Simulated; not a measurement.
## Simulated STM of Ir(111)-c(4x2)-O, fcc site

What would an STM show on Ir(111)-c(4x2)-O, fcc site at several biases?

Calculated with an electronic-structure code; plane-wave DFT, PBE-D3(BJ), built-in PAW, in the first sound run; inputs show where later runs differ.

### 1. Set-up

The cell holds 17 atoms: 16 Ir and 1 O. Its edges and angles: a = 5.431 Å, b = 4.703 Å, c = 25.065 Å, α = 90.0°, β = 90.0°, γ = 90.0°. Vacuum lies along c.

### 2. Relaxation

The structure is relaxed first, because levels and dipoles at a surface follow the positions of the outer atoms.

Contents of input.yaml:

```yaml
crystal:
  lattice:
    - [5.4305800795, 0.0, 0.0]
    - [0.0, 4.7030203061, 0.0]
    - [0.0, 0.0, 25.0648275546]
  atoms:
    - { symbol: Ir, position: [0.0, 0.0, 0.3391206256] }
    - { symbol: Ir, position: [0.25, 0.5, 0.3391206256] }
    - { symbol: Ir, position: [0.5, 0.0, 0.3391206256] }
    - { symbol: Ir, position: [0.75, 0.5, 0.3391206256] }
    - { symbol: Ir, position: [0.0, 0.66666667, 0.4275722628] }
    - { symbol: Ir, position: [0.25, 0.16666667, 0.4275722628] }
    - { symbol: Ir, position: [0.5, 0.66666667, 0.4275722628] }
    - { symbol: Ir, position: [0.75, 0.16666667, 0.4275722628] }
    - { symbol: Ir, position: [0.0, 0.33333333, 0.5160239] }
    - { symbol: Ir, position: [0.25, 0.83333333, 0.5160239] }
    - { symbol: Ir, position: [0.5, 0.33333333, 0.5160239] }
    - { symbol: Ir, position: [0.75, 0.83333333, 0.5160239] }
    - { symbol: Ir, position: [0.0, 0.0, 0.6044755372] }
    - { symbol: Ir, position: [0.25, 0.5, 0.6044755372] }
    - { symbol: Ir, position: [0.5, 0.0, 0.6044755372] }
    - { symbol: Ir, position: [0.75, 0.5, 0.6044755372] }
    - { symbol: O, position: [0.25, 0.1666666667, 0.6608793744] }
kpoints:
  mp_grid: { grid: [5, 6, 1] }
hamiltonian:
  xc: pbe
  dispersion: d3bj
scf:
  occupations: { method: fermi_dirac, width: 0.1 }
  convergence: { dr2_threshold: 1.0e-08 }
efield:
  axis: 3
  dipole_correction: true
  ramp_position: 0.97
  ramp_width: 0.06
relax:
  f_tol: 0.015
  max_steps: 90
  constraints: [{ sites: [0, 1, 2, 3, 4, 5, 6, 7] }]
output:
  write_potential: true
  write_density: true
  volumetric_format: npy
```

Run with:

```console
dft run input.yaml --threads 4 --pin off --max-ram 6144MiB --backend cpu --events-out ev --progress --plain --runs-dir out
```

Numbers of over 12 decimals in the logs are rounded to 6 here.

The program printed:

```text
Engine: dft, x86_64-unknown-linux-gnu
Pseudopotentials: kind: paw
Pseudopotential: Ir, paw, valence charge 17, recommended cutoff 420 eV (normal), Ir.paw
Pseudopotential: O, paw, valence charge 6, recommended cutoff 420 eV (normal), O.paw
Functional definition: PBE
  parameter kappa = 0.804
  parameter beta = 0.066725
  exchange = pbe_x(kappa = kappa, mu = beta*pi^2/3)
  correlation = pbe_c(beta = beta)
Crystal: 17 atoms, lattice volume = 640.159 Å³
Basis set: ecut = 420 eV, 12447 PW (Γ), exchange–correlation on 80×64×360 points (8 copies of the dense FFT grid, shifted against one another)
Bands: 167, of which v1, the nominal top of the filled ones, is band 139 counted from 1 (138 counted from 0)
Symmetry: 2 space group operations
Space group: Pm (ITA 6), of the structure as read, at distance tolerance 8.6e-5 Å
k-points: 12 of 30 (time reversal used)
Non-local potential: Ir, projectors of the file, l = 0: 3, l = 1: 2, l = 2: 2, l = 3: 1
Non-local potential: O, projectors of the file, l = 0: 2, l = 1: 2, l = 2: 1
PAW form: soft (Blöchl's): semilocal exchange-correlation on the pseudo side does not see the compensation charge
PAW one-centre angular grid: Ir, 590 points (default); XC on 64 Gauss nodes
PAW one-centre angular grid: O, 110 points (default); XC on 64 Gauss nodes
Initial density: superposition of atomic densities (neutral atoms: chi_scale 0, normalization atom), corrected by the library's trained network
Initial wavefunctions: pseudopotential atomic-orbital guess
Functional: x = pbe(κ = 0.804, μ = 0.219515), c = pbe(β = 0.066725)
SCF iter   1: F=—  HF=-191533.412125 eV  |F-HF|=—  |Δ(HF+E_count)|=         —  Δρ=6.00e-3  dr2=8.79e-1  ethr=1.77e-3  p=-0.067 e·Å  D=-1.91e-2 V/Å  ΔV_dip=0.48 eV  dr2_dipole=6.18e-2  V_vac-E_F(+/−)=5.69/5.21 eV  ⟨swp⟩=7.8  Hψ=8850  notcnv=0  defer=31
efield: sawtooth ramp at fractional position 0.9700 (set: `efield.ramp_position`, or a place that a band, a saddle search or an elastic batch's reference lends), width 0.0600; the density the first Hamiltonian is built on has a dipole p = -0.067 e·Å; the dipole correction subtracts the counter field D = -1.91e-2 V/Å, which shifts the + side's vacuum level by +0.48 eV against the − side's; the planar-averaged density in the ramp window peaks in size at 2.0e-5 e/Å³
preconditioner: auto → LDOS  [metal: Δε(μ)=0.010 eV  Ē_g=6.440 eV  σ=0.100 eV  W_gap=0.02  n_scr=144 (ndim 8)  ℏωp=18.0 eV  f_vac=0.581  D(μ)=17.57/eV (n_scr^D=120)  β→1.0]
SCF iter   2: F=—  HF=-191533.404437 eV  |F-HF|=—  |Δ(HF+E_count)|=   7.69e-3  Δρ=2.30e-3  dr2=6.04e-2  ethr=3.16e-4  p=-0.064 e·Å  D=-1.80e-2 V/Å  ΔV_dip=0.45 eV  dr2_dipole=7.30e-3  V_vac-E_F(+/−)=5.89/5.44 eV  ⟨swp⟩=2.1  Hψ=3074  notcnv=0  defer=47
SCF iter   3: F=—  HF=-191533.397773 eV  |F-HF|=—  |Δ(HF+E_count)|=   6.66e-3  Δρ=8.28e-4  dr2=9.09e-3  ethr=2.17e-5  p=-0.057 e·Å  D=-1.62e-2 V/Å  ΔV_dip=0.41 eV  dr2_dipole=3.82e-5  V_vac-E_F(+/−)=5.88/5.48 eV  ⟨swp⟩=2.8  Hψ=3477  notcnv=0  defer=47
SCF iter   4: F=—  HF=-191533.396237 eV  |F-HF|=—  |Δ(HF+E_count)|=   1.54e-3  Δρ=2.25e-4  dr2=1.16e-3  ethr=3.27e-6  p=-0.058 e·Å  D=-1.64e-2 V/Å  ΔV_dip=0.41 eV  dr2_dipole=2.87e-7  V_vac-E_F(+/−)=5.89/5.48 eV  ⟨swp⟩=2.5  Hψ=3222  notcnv=0  defer=47
SCF iter   5: F=—  HF=-191533.396075 eV  |F-HF|=—  |Δ(HF+E_count)|=   1.62e-4  Δρ=6.28e-5  dr2=8.72e-5  ethr=4.16e-7  p=-0.058 e·Å  D=-1.63e-2 V/Å  ΔV_dip=0.41 eV  dr2_dipole=6.78e-6  V_vac-E_F(+/−)=5.89/5.48 eV  ⟨swp⟩=2.7  Hψ=3123  notcnv=0  defer=47
SCF iter   6: F=—  HF=-191533.395954 eV  |F-HF|=—  |Δ(HF+E_count)|=   1.21e-4  Δρ=2.28e-5  dr2=9.21e-6  ethr=3.14e-8  p=-0.057 e·Å  D=-1.62e-2 V/Å  ΔV_dip=0.41 eV  dr2_dipole=1.41e-6  V_vac-E_F(+/−)=5.89/5.49 eV  ⟨swp⟩=2.3  Hψ=3279  notcnv=0  defer=47
SCF iter   7: F=—  HF=-191533.395962 eV  |F-HF|=—  |Δ(HF+E_count)|=   8.12e-6  Δρ=8.38e-6  dr2=8.63e-7  ethr=3.31e-9  p=-0.057 e·Å  D=-1.62e-2 V/Å  ΔV_dip=0.40 eV  dr2_dipole=3.57e-8  V_vac-E_F(+/−)=5.89/5.49 eV  ⟨swp⟩=2.5  Hψ=3522  notcnv=0  defer=47
SCF iter   8: F=—  HF=-191533.395963 eV  |F-HF|=—  |Δ(HF+E_count)|=   6.35e-7  Δρ=3.26e-6  dr2=9.18e-8  ethr=3.11e-10  p=-0.057 e·Å  D=-1.61e-2 V/Å  ΔV_dip=0.40 eV  dr2_dipole=6.87e-10  V_vac-E_F(+/−)=5.89/5.49 eV  ⟨swp⟩=2.8  Hψ=3352  notcnv=0  defer=47
SCF iter   9: F=—  HF=-191533.395963 eV  |F-HF|=—  |Δ(HF+E_count)|=   1.47e-7  Δρ=1.20e-6  dr2=1.99e-8  ethr=3.60e-12  p=-0.057 e·Å  D=-1.61e-2 V/Å  ΔV_dip=0.40 eV  dr2_dipole=2.66e-10  V_vac-E_F(+/−)=5.89/5.49 eV  ⟨swp⟩=11.0  Hψ=15120  notcnv=0
SCF iter  10: F=-191533.395963 eV  HF=-191533.395963 eV  |F-HF|=1.93e-8  |Δ(HF+E_count)|=   5.90e-8  Δρ=3.89e-7  dr2=1.41e-9  ethr=3.60e-12  p=-0.057 e·Å  D=-1.61e-2 V/Å  ΔV_dip=0.40 eV  dr2_dipole=5.26e-12  V_vac-E_F(+/−)=5.89/5.49 eV  ⟨swp⟩=9.7  Hψ=12999  notcnv=0
SCF 1 converged in 10 iterations: F = -191533.395963 eV  dr2 = 1.41e-9
  greatest PAW one-centre occupation: 1.000 electrons in one spin orbital (limit 2), on the Ir atom at site 9 (counted from 0), in its partial waves of l = 0
relax step   1: F+E_penalty+E_count = -191533.39596324 eV  Δ(F+E_penalty+E_count) = +0.000e0 eV  max|allowed force component| = 1.055e0 eV/Å  Δτ_max = 0.0000 Å  (10 SCF iters, accepted)
Initial density: handed on by an earlier stage of this run
Initial wavefunctions: those handed on with the density
iter 1 solved again at ethr=3.16e-4 eV; its pass at ethr=3.10e-3 eV (dr2=8.77e-1 eV) is discarded
SCF iter   1: F=—  HF=-191533.472386 eV  |F-HF|=—  |Δ(HF+E_count)|=         —  Δρ=8.40e-3  dr2=7.23e-1  ethr=3.16e-4  p=-0.057 e·Å  D=-1.61e-2 V/Å  ΔV_dip=0.40 eV  dr2_dipole=1.62e-1  V_vac-E_F(+/−)=5.89/5.48 eV  ⟨swp⟩=2.1  Hψ=7471  notcnv=0  defer=47
efield: sawtooth ramp at fractional position 0.9700 (set: `efield.ramp_position`, or a place that a band, a saddle search or an elastic batch's reference lends), width 0.0600; the density the first Hamiltonian is built on has a dipole p = -0.057 e·Å; the dipole correction subtracts the counter field D = -1.61e-2 V/Å, which shifts the + side's vacuum level by +0.40 eV against the − side's; the planar-averaged density in the ramp window peaks in size at 1.4e-6 e/Å³
preconditioner: auto → LDOS  [metal: Δε(μ)=0.016 eV  Ē_g=6.554 eV  σ=0.100 eV  W_gap=0.04  n_scr=144 (ndim 8)  ℏωp=18.0 eV  f_vac=0.585  D(μ)=17.48/eV (n_scr^D=120)  β→1.0]
SCF iter   2: F=—  HF=-191533.456799 eV  |F-HF|=—  |Δ(HF+E_count)|=   1.56e-2  Δρ=3.45e-3  dr2=1.05e-1  ethr=2.60e-4  p=-0.035 e·Å  D=-9.99e-3 V/Å  ΔV_dip=0.25 eV  dr2_dipole=7.93e-4  V_vac-E_F(+/−)=5.73/5.48 eV  ⟨swp⟩=2.0  Hψ=3144  notcnv=0  defer=47
[...]
relax step   4: F+E_penalty+E_count = -191533.51470027 eV  Δ(F+E_penalty+E_count) = -3.311e-3 eV  max|allowed force component| = 4.357e-2 eV/Å  Δτ_max = 0.0120 Å  (8 SCF iters, accepted)
SCF iter   1: F=—  HF=-191533.515001 eV  |F-HF|=—  |Δ(HF+E_count)|=         —  Δρ=2.60e-4  dr2=7.80e-4  ethr=1.92e-6  p=-0.038 e·Å  D=-1.09e-2 V/Å  ΔV_dip=0.27 eV  dr2_dipole=2.58e-4  V_vac-E_F(+/−)=5.75/5.48 eV  ⟨swp⟩=2.1  Hψ=3348  notcnv=0  defer=48
efield: sawtooth ramp at fractional position 0.9700 (set: `efield.ramp_position`, or a place that a band, a saddle search or an elastic batch's reference lends), width 0.0600; the density the first Hamiltonian is built on has a dipole p = -0.038 e·Å; the dipole correction subtracts the counter field D = -1.09e-2 V/Å, which shifts the + side's vacuum level by +0.27 eV against the − side's; the planar-averaged density in the ramp window peaks in size at 2.7e-6 e/Å³
preconditioner: auto → LDOS  [metal: Δε(μ)=0.022 eV  Ē_g=6.504 eV  σ=0.100 eV  W_gap=0.05  n_scr=144 (ndim 8)  ℏωp=18.0 eV  f_vac=0.582  D(μ)=17.68/eV (n_scr^D=120)  β→1.0]
SCF iter   2: F=—  HF=-191533.514975 eV  |F-HF|=—  |Δ(HF+E_count)|=   2.57e-5  Δρ=1.05e-4  dr2=6.82e-5  ethr=2.81e-7  p=-0.037 e·Å  D=-1.05e-2 V/Å  ΔV_dip=0.26 eV  dr2_dipole=1.76e-8  V_vac-E_F(+/−)=5.74/5.48 eV  ⟨swp⟩=2.0  Hψ=3326  notcnv=0  defer=48
SCF iter   3: F=—  HF=-191533.514899 eV  |F-HF|=—  |Δ(HF+E_count)|=   7.67e-5  Δρ=3.93e-5  dr2=2.48e-5  ethr=2.45e-8  p=-0.037 e·Å  D=-1.06e-2 V/Å  ΔV_dip=0.27 eV  dr2_dipole=3.65e-7  V_vac-E_F(+/−)=5.74/5.48 eV  ⟨swp⟩=3.2  Hψ=3625  notcnv=0  defer=48
SCF iter   4: F=—  HF=-191533.514888 eV  |F-HF|=—  |Δ(HF+E_count)|=   1.08e-5  Δρ=8.86e-6  dr2=7.96e-7  ethr=8.92e-9  p=-0.037 e·Å  D=-1.06e-2 V/Å  ΔV_dip=0.27 eV  dr2_dipole=8.98e-8  V_vac-E_F(+/−)=5.74/5.48 eV  ⟨swp⟩=2.7  Hψ=3293  notcnv=0  defer=48
SCF iter   5: F=—  HF=-191533.514895 eV  |F-HF|=—  |Δ(HF+E_count)|=   7.35e-6  Δρ=2.52e-6  dr2=7.50e-8  ethr=2.86e-10  p=-0.037 e·Å  D=-1.06e-2 V/Å  ΔV_dip=0.27 eV  dr2_dipole=5.93e-9  V_vac-E_F(+/−)=5.74/5.48 eV  ⟨swp⟩=2.6  Hψ=3766  notcnv=0  defer=48
SCF iter   6: F=—  HF=-191533.514895 eV  |F-HF|=—  |Δ(HF+E_count)|=   1.10e-7  Δρ=1.17e-6  dr2=1.34e-8  ethr=3.60e-12  p=-0.037 e·Å  D=-1.06e-2 V/Å  ΔV_dip=0.27 eV  dr2_dipole=8.67e-11  V_vac-E_F(+/−)=5.74/5.48 eV  ⟨swp⟩=10.6  Hψ=15061  notcnv=0
SCF iter   7: F=-191533.514895 eV  HF=-191533.514895 eV  |F-HF|=1.32e-8  |Δ(HF+E_count)|=   7.32e-8  Δρ=3.72e-7  dr2=1.67e-9  ethr=3.60e-12  p=-0.037 e·Å  D=-1.06e-2 V/Å  ΔV_dip=0.27 eV  dr2_dipole=1.21e-11  V_vac-E_F(+/−)=5.74/5.48 eV  ⟨swp⟩=9.8  Hψ=13356  notcnv=0
SCF 5 converged in 7 iterations: F = -191533.514895 eV  dr2 = 1.67e-9
relax step   5: F+E_penalty+E_count = -191533.51489548 eV  Δ(F+E_penalty+E_count) = -1.952e-4 eV  max|allowed force component| = 4.430e-3 eV/Å  Δτ_max = 0.0050 Å  (7 SCF iters, accepted)
NSCF: frozen V_eff on 12 k-points
the band table was solved once a step of the walk had ended and its energy, with any forces and stress, was formed, with the checks that follow a solve (9129 applications of the Hamiltonian). They found nothing against the state; the energy, forces and stress were not computed again (output.eigenvalues in the input reference)
WARN: The input density's exchange-correlation potential varies sharply where the density is thin. Do not read a vacuum level from v_tot or v_xc, or from such a field of the output density. On a cell that repeats whose density bears no net charge and no dipole along the vacuum's axis use v_es (v_loc + v_h of the components); under efield.dipole_correction with no amplitude use v_es + v_field, which holds any external [...]
SCF converged after 7 iterations
Free energy (F): -191533.514895 eV
Harris-Foulkes:  -191533.514895 eV  (|F-HF|=1.32e-8)
Internal energy: -191532.932097 eV  (E = F + TS)
E sigma→0 (E₀):  -191533.223496 eV
Entropy (-TS):   -0.582798 eV (-34.282 meV/atom)
Fermi energy:    5.637109 eV
Dipole field:    D = -0.010577 V/Å  (p = -0.037418 e·Å, saw-weighted, corrected)
Work function:   Φ+ = 5.7412 eV   Φ− = 5.4761 eV
Levels:          The Fermi level and band energies are counted from a zero that moves with the ramp; work functions are not
--- Per-component energies (eV) ---
  E_band       = -6759.420121
  E_kinetic    = 10124.116035
  E_local      = -494584.956836  (includes V_loc(G=0)·N_el)
  E_nonlocal   = 1214.493238
  E_hartree    = 242556.931760
  E_xc         = -4349.980345
  E_vxc        = -4880.086850  (∫ρ·V_xc dr)
  E_paw        = -147731.870667  (= ΣΔE_a)
  E_vpaw       = -3745.041179  (= ΣTr[D̂ρ^β])
  E_aug_tail   = 0.003234  (compensation charges beyond the density's cutoff)
  E_efield     = 0.000198  (sawtooth field / dipole correction)
  E_vefield    = -1.815486  (∫n·V_field dr)
  E_ewald      = 201247.161869
  E_disp       = -8.830583  (pairwise vdW)
  E_smearing   = -0.582798  (= −TS)
  E_closure    = -0.000000  (closes the sum)
  Σ components = -191533.514895   (vs F -191533.514895, Δ=0.00e0)
--- Forces (eV/Å), atoms counted from 1 ---
  atom   1  Ir    -0.01935917    -0.02830197     0.26159459
  atom   2  Ir     0.00000000     0.03100664     0.36424133
  atom   3  Ir     0.01935917    -0.02830197     0.26159459
  atom   4  Ir    -0.00000000     0.03862079     0.27764493
  atom   5  Ir     0.00553037     0.03009125    -0.30534031
  atom   6  Ir    -0.00000000    -0.02198852    -0.51288702
  atom   7  Ir    -0.00553037     0.03009125    -0.30534031
  atom   8  Ir    -0.00000000    -0.05113902    -0.04223797
  atom   9  Ir     0.00034550     0.00435854     0.00022640
  atom  10  Ir     0.00000000    -0.00268085    -0.00249212
  atom  11  Ir    -0.00034550     0.00435854     0.00022640
  atom  12  Ir    -0.00000000    -0.00350971    -0.00442982
  atom  13  Ir    -0.00314120     0.00169445     0.00140077
  atom  14  Ir    -0.00000000    -0.00312129     0.00089910
  atom  15  Ir     0.00314120     0.00169445     0.00140077
  atom  16  Ir    -0.00000000    -0.00159118     0.00082390
  atom  17  O      0.00000000    -0.00128267     0.00266419
  max |Σ_I F_I| component: 1.06e-5 eV/Å
--- Band table (eV; the first three rows and the last of 12) ---
  k-point 0: bands = [... 135 lower, 5.4788, 5.6510, 5.7342, 5.8124, 5.8971, 6.0863, 6.3123, 6.3806, ... 24 higher]
  k-point 1: bands = [... 135 lower, 5.2721, 5.3666, 5.6684, 5.8280, 6.0119, 6.0271, 6.1803, 6.2618, ... 24 higher]
  k-point 2: bands = [... 135 lower, 5.6124, 5.7330, 5.7398, 5.7947, 5.8945, 5.9429, 5.9722, 6.0491, ... 24 higher]
  k-point 11: bands = [... 135 lower, 5.3408, 5.4850, 5.5563, 5.7006, 5.7854, 5.8599, 5.8615, 5.9864, ... 24 higher]
--- Relaxed structure (5 steps of the walk, 5 accepted, 0 SCFs on fresh bases) ---
  F+E_penalty+E_count = -191533.51489548 eV   max|allowed force component| = 4.430e-3 eV/Å
  atoms:
    - { symbol: Ir, position: [0.0, 0.0, 0.3391206256] }
    - { symbol: Ir, position: [0.25, 0.500000, 0.3391206256] }
    - { symbol: Ir, position: [0.5, 0.0, 0.3391206256] }
    - { symbol: Ir, position: [0.75, 0.500000, 0.3391206256] }
    - { symbol: Ir, position: [0.0, 0.666667, 0.427572] }
    - { symbol: Ir, position: [0.25, 0.166667, 0.427572] }
    - { symbol: Ir, position: [0.5, 0.666667, 0.427572] }
    - { symbol: Ir, position: [0.75, 0.166667, 0.427572] }
    - { symbol: Ir, position: [4.882638737237259e-5, 0.333286, 0.514429] }
    - { symbol: Ir, position: [0.25, 0.829730, 0.515314] }
    - { symbol: Ir, position: [0.499951, 0.333286, 0.514429] }
    - { symbol: Ir, position: [0.75, 0.836671, 0.515757] }
    - { symbol: Ir, position: [-0.00539449, -0.00332387, 0.604559] }
    - { symbol: Ir, position: [0.25, 0.494922, 0.604047] }
    - { symbol: Ir, position: [0.505394, -0.00332387, 0.604559] }
    - { symbol: Ir, position: [0.75, 0.509529, 0.601898] }
    - { symbol: O, position: [0.25, 0.161596, 0.656718] }
```

Wall time 97 s (4 threads of Intel Xeon 6975P-C (Granite Rapids), shared host); peak memory 2.6 GiB.

This run has no spin polarisation, although Ir can carry a moment.

Relaxation path:

```tsv
step	energy less that of the first step (eV)	largest force component (eV/Å)
1	0.0000	1.0546
2	-0.0324	1.1465
3	-0.1154	0.1562
4	-0.1187	0.0436
5	-0.1189	0.0044
```

Forces are held to the 2 operations that the run works with; a distortion that breaks them can't arise in this run.

The atoms that moved most (Å):

```tsv
atom	dx	dy	dz	length
O17	0.000	-0.024	-0.104	0.107
Ir16	0.000	0.045	-0.065	0.079
Ir11	0.000	0.000	-0.040	0.040
Ir9	0.000	0.000	-0.040	0.040
Ir15	0.029	-0.016	0.002	0.033
Ir13	-0.029	-0.016	0.002	0.033
Ir14	0.000	-0.024	-0.011	0.026
Ir10	0.000	-0.017	-0.018	0.025
```

Numbers from this step:

```yaml
energy_at_zero_smearing: -191533.2235 eV
work_function_upper_face: 5.741 eV
work_function_lower_face: 5.476 eV
dipole_along_the_normal: -0.03742 e·Å
step_between_the_vacuum_levels: 0.2651 eV
```

The relaxation took 5 steps and lowered the energy by 0.12 eV; the largest force on the free atoms ends at 0.0044 eV/Å.

The work function of the upper face is 5.74 eV.

[end of part 1 of 3]

[Logs are printed without paths, hosts, clocks, repeated set-up lines and the standing remarks that a program may print on its own settings, such as how far it seeks lower states.]

[Hosts, paths, dates, database ids (printed as entryN), source tags and the programs' standing remarks are cut or masked in the printed files.]
